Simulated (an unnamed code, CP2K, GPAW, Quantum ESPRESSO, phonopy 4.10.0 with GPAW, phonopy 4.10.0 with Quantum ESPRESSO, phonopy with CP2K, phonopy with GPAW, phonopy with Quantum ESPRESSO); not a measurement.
# BaBe (Pm-3m): zone-centre modes from displaced atoms, part 2 of 3

Aim: the zone-centre modes of BaBe (Pm-3m) from the forces on displaced atoms, in more than one program.

unnamed code; DFT PBE, scalar-relativistic, plane waves, PAW (first level; the others are named where they enter).

So far, highest optical zone-centre mode (no LO-TO term) (cm⁻¹): step 6 (linear response in the unnamed code) 248.

The structure was built from a prototype and need not be the compound's stable phase.

## Step 7: Displaced cells, GPAW PBE

At the zone centre all cells move alike, so single atoms of the unit cell are moved, by 0.01 Å along the few directions that symmetry leaves unlike. Plane waves don't move with the atoms and converge with the cutoff; the PAW setups add fixed atomic parts.

This step: DFT PBE, scalar-relativistic, plane waves, GPAW PAW setups (GPAW 26.7.0).

Contents of forces.py:

```python
import os
import numpy as np
from ase.io import read, write
from gpaw import GPAW, PW, FermiDirac
from glob import glob
from ase.parallel import parprint, world

def calculator(label):
    return GPAW(mode=PW(600), xc='PBE', kpts={'size': (10, 10, 10), 'gamma': True}, occupations=FermiDirac(0.1),
                convergence={'forces': 1e-4, 'density': 1e-7}, maxiter=200, txt=label + '.txt')

forces = []
for name in sorted(glob('POSCAR-*')):
    atoms = read(name, format='vasp')
    atoms.calc = calculator(name.replace('POSCAR', 'disp'))
    forces.append(atoms.get_forces())
    parprint(name, 'energy', round(atoms.get_potential_energy(), 6), 'eV  largest force', round(float(abs(forces[-1]).max()), 5), 'eV/A', flush=True)
if world.rank == 0:
    np.save('forces.npy', np.array(forces))
```

Contents of POSCAR:

```
Ba Be
 1.0000000000000000
     3.9431678573373716   -0.0000000000000000   -0.0000000000000000
    -0.0000000000000000    3.9431678573373716   -0.0000000000000000
    -0.0000000000000000   -0.0000000000000000    3.9431678573373716
 Ba  Be 
   1   1
Direct
 -0.0000000000000000  0.0000000000000000 -0.0000000000000000
  0.5000000000000000  0.5000000000000000  0.5000000000000000
```

Contents of displace.py:

```python
import phonopy
from phonopy.interface.calculator import read_crystal_structure, write_supercells_with_displacements

cell, info = read_crystal_structure('POSCAR', interface_mode='vasp')
ph = phonopy.Phonopy(cell, supercell_matrix=[1, 1, 1], primitive_matrix='P')
ph.generate_displacements(distance=0.01)
write_supercells_with_displacements('vasp', ph.supercell, ph.supercells_with_displacements)
ph.save('phonopy_disp.yaml')
print(len(ph.supercells_with_displacements), 'displaced supercells of', len(ph.supercell), 'atoms')
```

The run is started by

```bash
> python displace.py
> mpirun -n 2 gpaw python forces.py
```

The program printed:

```text
POSCAR-001 energy -4.347005 eV  largest force 0.01941 eV/A
POSCAR-002 energy -4.347005 eV  largest force 0.01941 eV/A
```

The largest force component is 0.019 eV/Å.

## Step 8: From forces to phonons, GPAW PBE

Forces over shifts give the constants, symmetry fills in the rest, and the drift of the forces is removed so that the acoustic modes vanish at Γ.

Contents of phonons.py:

```python
import numpy as np
import phonopy

ph = phonopy.load('phonopy_disp.yaml', produce_fc=False, is_nac=False)
f = np.load('forces.npy')
ph.forces = f - f.mean(axis=1, keepdims=True)
ph.produce_force_constants()
ph.symmetrize_force_constants()
ph.run_qpoints([[0, 0, 0]])
print('THz', np.round(ph.qpoints.frequencies[0], 3))
ph.set_irreps([0, 0, 0], degeneracy_tolerance=0.05)
ph.show_irreps()
```

The run is started by

```bash
> python phonons.py
```

The program printed:

```text
THz [-0.    -0.     0.     7.489  7.489  7.489]

-------------------------------
  Irreducible representations
-------------------------------
q-point: [0. 0. 0.]
Point group: m-3m
Point group at q-point: m-3m

Original rotation matrices:

     1         2         3         4         5         6
 --------  --------  --------  --------  --------  --------
  1  0  0  -1  0  0   0 -1  0   0  1  0  -1  0  0   1  0  0
  0  1  0   0 -1  0   1  0  0  -1  0  0   0 -1  0   0  1  0
  0  0  1   0  0 -1   0  0  1   0  0 -1   0  0  1   0  0 -1

     7         8         9        10        11        12
 --------  --------  --------  --------  --------  --------
  0  1  0   0 -1  0   1  0  0  -1  0  0   0 -1  0   0  1  0
 -1  0  0   1  0  0   0 -1  0   0  1  0  -1  0  0   1  0  0
  0  0  1   0  0 -1   0  0 -1   0  0  1   0  0 -1   0  0  1

    13        14        15        16        17        18
 --------  --------  --------  --------  --------  --------
 -1  0  0   1  0  0   0  1  0   0 -1  0   0  0  1   0  0 -1
  0  1  0   0 -1  0   1  0  0  -1  0  0   1  0  0  -1  0  0
  0  0 -1   0  0  1   0  0 -1   0  0  1   0  1  0   0 -1  0

    19        20        21        22        23        24
 --------  --------  --------  --------  --------  --------
  0  0  1   0  0 -1   0  0  1   0  0 -1   0  0  1   0  0 -1
  0 -1  0   0  1  0  -1  0  0   1  0  0   0  1  0   0 -1  0
  1  0  0  -1  0  0   0 -1  0   0  1  0  -1  0  0   1  0  0

    25        26        27        28        29        30
 --------  --------  --------  --------  --------  --------
  0  0 -1   0  0  1   0  0 -1   0  0  1   0  0 -1   0  0  1
  1  0  0  -1  0  0   0 -1  0   0  1  0  -1  0  0   1  0  0
  0 -1  0   0  1  0  -1  0  0   1  0  0   0  1  0   0 -1  0

    31        32        33        34        35        36
 --------  --------  --------  --------  --------  --------
  0  0 -1   0  0  1   0  1  0   0 -1  0   1  0  0  -1  0  0
[...]
37        38        39        40        41        42
 --------  --------  --------  --------  --------  --------
[...]
43        44        45        46        47        48
 --------  --------  --------  --------  --------  --------
[...]
Transformation matrix:

 1.000  0.000  0.000
 0.000  1.000  0.000
 0.000  0.000  1.000

Rotation matrices after transformation matrix:

     E         i        C4        S4       C4^2       sgh
 --------  --------  --------  --------  --------  --------
[...]
C4        S4       C4^2       sgh       C2        sgd
 --------  --------  --------  --------  --------  --------
[...]
C4^2       sgh       C2        sgd       C3        S6
 --------  --------  --------  --------  --------  --------
[...]
C2        sgd       C3        S6        C4        S4
 --------  --------  --------  --------  --------  --------
[...]
C3        S6        C2        sgd       C3        S6
 --------  --------  --------  --------  --------  --------
[...]
C4        S4        C3        S6        C4        S4
 --------  --------  --------  --------  --------  --------
[...]
0  1  0   0 -1  0   0  0  1   0  0 -1   0  0  1   0  0 -1
  1  0  0  -1  0  0   1  0  0  -1  0  0   0 -1  0   0  1  0

    C3        S6        C2        sgd       C3        S6
 --------  --------  --------  --------  --------  --------
  0 -1  0   0  1  0  -1  0  0   1  0  0   0 -1  0   0  1  0
  0  0  1   0  0 -1   0  0  1   0  0 -1   0  0 -1   0  0  1
 -1  0  0   1  0  0   0  1  0   0 -1  0   1  0  0  -1  0  0

    C2        sgd       C3        S6        C4        S4
 --------  --------  --------  --------  --------  --------
 -1  0  0   1  0  0   0  1  0   0 -1  0   1  0  0  -1  0  0
  0  0 -1   0  0  1   0  0 -1   0  0  1   0  0 -1   0  0  1
  0 -1  0   0  1  0  -1  0  0   1  0  0   0  1  0   0 -1  0

Character table:

  1 (  -0.000): T1u
    ( 3,   0.0) ( 3, 180.0) ( 1,   0.0) ( 1, 180.0) ( 1, 180.0) ( 1,   0.0)
    ( 1,   0.0) ( 1, 180.0) ( 1, 180.0) ( 1,   0.0) ( 1, 180.0) ( 1,   0.0)
    ( 1, 180.0) ( 1,   0.0) ( 1, 180.0) ( 1,   0.0) ( 0,   0.0) ( 0,   0.0)
    ( 1, 180.0) ( 1,   0.0) ( 0,   0.0) ( 0,   0.0) ( 1,   0.0) ( 1, 180.0)
    ( 0,   0.0) ( 0,   0.0) ( 1, 180.0) ( 1,   0.0) ( 0,   0.0) ( 0,   0.0)
    ( 1,   0.0) ( 1, 180.0) ( 0,   0.0) ( 0,   0.0) ( 1,   0.0) ( 1, 180.0)
    ( 0,   0.0) ( 0,   0.0) ( 1, 180.0) ( 1,   0.0) ( 0,   0.0) ( 0,   0.0)
    ( 1, 180.0) ( 1,   0.0) ( 0,   0.0) ( 0,   0.0) ( 1,   0.0) ( 1, 180.0)

  4 (   7.489): T1u
    ( 3,   0.0) ( 3, 180.0) ( 1,   0.0) ( 1, 180.0) ( 1, 180.0) ( 1,   0.0)
    ( 1,   0.0) ( 1, 180.0) ( 1, 180.0) ( 1,   0.0) ( 1, 180.0) ( 1,   0.0)
    ( 1, 180.0) ( 1,   0.0) ( 1, 180.0) ( 1,   0.0) ( 0,   0.0) ( 0,   0.0)
    ( 1, 180.0) ( 1,   0.0) ( 0,   0.0) ( 0,   0.0) ( 1,   0.0) ( 1, 180.0)
    ( 0,   0.0) ( 0,   0.0) ( 1, 180.0) ( 1,   0.0) ( 0,   0.0) ( 0,   0.0)
    ( 1,   0.0) ( 1, 180.0) ( 0,   0.0) ( 0,   0.0) ( 1,   0.0) ( 1, 180.0)
    ( 0,   0.0) ( 0,   0.0) ( 1, 180.0) ( 1,   0.0) ( 0,   0.0) ( 0,   0.0)
    ( 1, 180.0) ( 1,   0.0) ( 0,   0.0) ( 0,   0.0) ( 1,   0.0) ( 1, 180.0)
```

Numbers from this step:

```yaml
highest_optical_zone_centre_mode_no_lo_to_term: 249.8 cm⁻¹
lowest_optical_zone_centre_mode: 249.8 cm⁻¹
```

No LO-TO term; unit eigenvectors of the mass-weighted matrix. Modes at Γ, with each element's share of the kinetic energy:

```tsv
mode	frequency (cm⁻¹)	symmetry	Ba %	Be %
1	0.0	T1u	94	6
2	0.0	T1u	94	6
3	0.0	T1u	94	6
4	249.8	T1u	6	94
5	249.8	T1u	6	94
6	249.8	T1u	6	94
```

The highest optical mode goes from 247.8 cm⁻¹ in the first level to 249.8 cm⁻¹ in the same cell.

## Step 9: Side by side: unnamed-code PBE and GPAW PBE 600

Modes are matched by rank at each shared wavevector, so modes of unlike symmetry can be paired where their order differs.

Numbers from this step:

| Quantity | Value |
| --- | --- |
| root-mean-square difference | 2.03 cm⁻¹ |
| largest difference | 2.03 cm⁻¹ |

Mode numbers are those of the first run; the acoustic modes at Γ are left out. Frequencies side by side, by row:

```tsv
q (reciprocal lattice)	mode	unnamed-code PBE (cm⁻¹)	GPAW PBE 600 (cm⁻¹)
0 0 0	4	247.8	249.8
0 0 0	5	247.8	249.8
0 0 0	6	247.8	249.8
```

The largest difference on the solved modes is 2.0 cm⁻¹, 0.82 % of the first level's highest frequency.

## Step 10: Forces on displaced atoms, Quantum ESPRESSO PBE

Plane waves with PseudoDojo NC potentials: the basis doesn't move with the atoms and converges with the cutoff.

This step: DFT PBE, scalar-relativistic, plane waves, PseudoDojo norm-conserving pseudopotentials (Quantum ESPRESSO 7.5).

Contents of forces.py:

```python
import os
import numpy as np
from ase.io import read, write
from ase.calculators.espresso import Espresso, EspressoProfile
from glob import glob

def calculator(label):
    return Espresso(profile=EspressoProfile(command='mpirun -n 2 pw.x -nk 2', pseudo_dir=os.path.abspath('pseudo')), directory=label,
                    pseudopotentials={'Ba': 'Ba.upf', 'Be': 'Be.upf'}, kpts=(10, 10, 10),
                    input_data=dict(ecutwfc=76.0, ecutrho=304.0, occupations='smearing', smearing='fd', degauss=0.00735, conv_thr=1e-10,
                                    mixing_beta=0.7, electron_maxstep=200, tprnfor=True, tstress=False))

forces = []
for name in sorted(glob('POSCAR-*')):
    atoms = read(name, format='vasp')
    atoms.calc = calculator(name.replace('POSCAR', 'disp'))
    forces.append(atoms.get_forces())
    print(name, 'energy', round(atoms.get_potential_energy(), 6), 'eV  largest force', round(float(abs(forces[-1]).max()), 5), 'eV/A', flush=True)
np.save('forces.npy', np.array(forces))
```

POSCAR is that of step 7.

displace.py is that of step 7.

The run is started by

```bash
> python displace.py
> python forces.py
```

The program printed:

```text
POSCAR-001 energy -1140.412769 eV  largest force 0.01913 eV/A
POSCAR-002 energy -1140.41277 eV  largest force 0.01903 eV/A
```

The largest force component is 0.019 eV/Å.

## Step 11: Force constants by phonopy, Quantum ESPRESSO PBE

phonons.py is that of step 8.

The run is started by

```bash
> python phonons.py
```

The program printed:

```text
THz [-0.    -0.     0.     7.425  7.425  7.425]

-------------------------------
  Irreducible representations
-------------------------------
q-point: [0. 0. 0.]
Point group: m-3m
Point group at q-point: m-3m

Original rotation matrices:

     1         2         3         4         5         6
 --------  --------  --------  --------  --------  --------
  1  0  0  -1  0  0   0 -1  0   0  1  0  -1  0  0   1  0  0
  0  1  0   0 -1  0   1  0  0  -1  0  0   0 -1  0   0  1  0
  0  0  1   0  0 -1   0  0  1   0  0 -1   0  0  1   0  0 -1

     7         8         9        10        11        12
 --------  --------  --------  --------  --------  --------
  0  1  0   0 -1  0   1  0  0  -1  0  0   0 -1  0   0  1  0
 -1  0  0   1  0  0   0 -1  0   0  1  0  -1  0  0   1  0  0
  0  0  1   0  0 -1   0  0 -1   0  0  1   0  0 -1   0  0  1

    13        14        15        16        17        18
 --------  --------  --------  --------  --------  --------
 -1  0  0   1  0  0   0  1  0   0 -1  0   0  0  1   0  0 -1
  0  1  0   0 -1  0   1  0  0  -1  0  0   1  0  0  -1  0  0
  0  0 -1   0  0  1   0  0 -1   0  0  1   0  1  0   0 -1  0

    19        20        21        22        23        24
 --------  --------  --------  --------  --------  --------
  0  0  1   0  0 -1   0  0  1   0  0 -1   0  0  1   0  0 -1
  0 -1  0   0  1  0  -1  0  0   1  0  0   0  1  0   0 -1  0
  1  0  0  -1  0  0   0 -1  0   0  1  0  -1  0  0   1  0  0

    25        26        27        28        29        30
 --------  --------  --------  --------  --------  --------
  0  0 -1   0  0  1   0  0 -1   0  0  1   0  0 -1   0  0  1
  1  0  0  -1  0  0   0 -1  0   0  1  0  -1  0  0   1  0  0
  0 -1  0   0  1  0  -1  0  0   1  0  0   0  1  0   0 -1  0

    31        32        33        34        35        36
 --------  --------  --------  --------  --------  --------
  0  0 -1   0  0  1   0  1  0   0 -1  0   1  0  0  -1  0  0
[...]
37        38        39        40        41        42
 --------  --------  --------  --------  --------  --------
[...]
43        44        45        46        47        48
 --------  --------  --------  --------  --------  --------
[...]
Transformation matrix:

 1.000  0.000  0.000
 0.000  1.000  0.000
 0.000  0.000  1.000

Rotation matrices after transformation matrix:

     E         i        C4        S4       C4^2       sgh
 --------  --------  --------  --------  --------  --------
[...]
C4        S4       C4^2       sgh       C2        sgd
 --------  --------  --------  --------  --------  --------
[...]
C4^2       sgh       C2        sgd       C3        S6
 --------  --------  --------  --------  --------  --------
[...]
C2        sgd       C3        S6        C4        S4
 --------  --------  --------  --------  --------  --------
[...]
C3        S6        C2        sgd       C3        S6
 --------  --------  --------  --------  --------  --------
[...]
C4        S4        C3        S6        C4        S4
 --------  --------  --------  --------  --------  --------
[...]
0  1  0   0 -1  0   0  0  1   0  0 -1   0  0  1   0  0 -1
  1  0  0  -1  0  0   1  0  0  -1  0  0   0 -1  0   0  1  0

    C3        S6        C2        sgd       C3        S6
 --------  --------  --------  --------  --------  --------
  0 -1  0   0  1  0  -1  0  0   1  0  0   0 -1  0   0  1  0
  0  0  1   0  0 -1   0  0  1   0  0 -1   0  0 -1   0  0  1
 -1  0  0   1  0  0   0  1  0   0 -1  0   1  0  0  -1  0  0

    C2        sgd       C3        S6        C4        S4
 --------  --------  --------  --------  --------  --------
 -1  0  0   1  0  0   0  1  0   0 -1  0   1  0  0  -1  0  0
  0  0 -1   0  0  1   0  0 -1   0  0  1   0  0 -1   0  0  1
  0 -1  0   0  1  0  -1  0  0   1  0  0   0  1  0   0 -1  0

Character table:

  1 (  -0.000): T1u
    ( 3,   0.0) ( 3, 180.0) ( 1,   0.0) ( 1, 180.0) ( 1, 180.0) ( 1,   0.0)
    ( 1,   0.0) ( 1, 180.0) ( 1, 180.0) ( 1,   0.0) ( 1, 180.0) ( 1,   0.0)
    ( 1, 180.0) ( 1,   0.0) ( 1, 180.0) ( 1,   0.0) ( 0,   0.0) ( 0,   0.0)
    ( 1, 180.0) ( 1,   0.0) ( 0,   0.0) ( 0,   0.0) ( 1,   0.0) ( 1, 180.0)
    ( 0,   0.0) ( 0,   0.0) ( 1, 180.0) ( 1,   0.0) ( 0,   0.0) ( 0,   0.0)
    ( 1,   0.0) ( 1, 180.0) ( 0,   0.0) ( 0,   0.0) ( 1,   0.0) ( 1, 180.0)
    ( 0,   0.0) ( 0,   0.0) ( 1, 180.0) ( 1,   0.0) ( 0,   0.0) ( 0,   0.0)
    ( 1, 180.0) ( 1,   0.0) ( 0,   0.0) ( 0,   0.0) ( 1,   0.0) ( 1, 180.0)

  4 (   7.425): T1u
    ( 3,   0.0) ( 3, 180.0) ( 1,   0.0) ( 1, 180.0) ( 1, 180.0) ( 1,   0.0)
    ( 1,   0.0) ( 1, 180.0) ( 1, 180.0) ( 1,   0.0) ( 1, 180.0) ( 1,   0.0)
    ( 1, 180.0) ( 1,   0.0) ( 1, 180.0) ( 1,   0.0) ( 0,   0.0) ( 0,   0.0)
    ( 1, 180.0) ( 1,   0.0) ( 0,   0.0) ( 0,   0.0) ( 1,   0.0) ( 1, 180.0)
    ( 0,   0.0) ( 0,   0.0) ( 1, 180.0) ( 1,   0.0) ( 0,   0.0) ( 0,   0.0)
    ( 1,   0.0) ( 1, 180.0) ( 0,   0.0) ( 0,   0.0) ( 1,   0.0) ( 1, 180.0)
    ( 0,   0.0) ( 0,   0.0) ( 1, 180.0) ( 1,   0.0) ( 0,   0.0) ( 0,   0.0)
    ( 1, 180.0) ( 1,   0.0) ( 0,   0.0) ( 0,   0.0) ( 1,   0.0) ( 1, 180.0)
```

Worked out from the results:

```
highest optical zone-centre mode (no LO-TO term) : 247.7 cm⁻¹
lowest optical zone-centre mode                  : 247.7 cm⁻¹
```

No LO-TO term; unit eigenvectors of the mass-weighted matrix. Modes at Γ, with each element's share of the kinetic energy:

```tsv
mode	frequency (cm⁻¹)	symmetry	Ba %	Be %
1	0.0	T1u	94	6
2	0.0	T1u	94	6
3	0.0	T1u	94	6
4	247.7	T1u	6	94
5	247.7	T1u	6	94
6	247.7	T1u	6	94
```

The highest optical mode goes from 247.8 cm⁻¹ in the first level to 247.7 cm⁻¹ in the same cell.

## Step 12: Side by side: unnamed-code PBE and Quantum ESPRESSO PBE PseudoDojo 76

Modes are paired by rank here, not by symmetry.

Worked out from the results:

```yaml
root_mean_square_difference: 0.1 cm⁻¹
largest_difference: 0.1 cm⁻¹
```

Mode numbers are those of the first run; the acoustic modes at Γ are left out. Frequencies side by side, by row:

```tsv
q (reciprocal lattice)	mode	unnamed-code PBE (cm⁻¹)	Quantum ESPRESSO PBE PseudoDojo 76 (cm⁻¹)
0 0 0	4	247.8	247.7
0 0 0	5	247.8	247.7
0 0 0	6	247.8	247.7
```

The largest difference on the solved modes is 0.10 cm⁻¹, 0.040 % of the first level's highest frequency.

[end of part 2 of 3]

[Host names and launcher messages were left out of these logs when they were recorded.]

[Logs are printed without paths, hosts, clocks, repeated set-up lines and the standing remarks that a program may print on its own settings, such as how far it seeks lower states.]

[Hosts, paths, dates, database ids (printed as entryN), source tags and the programs' standing remarks are cut or masked in the printed files.]
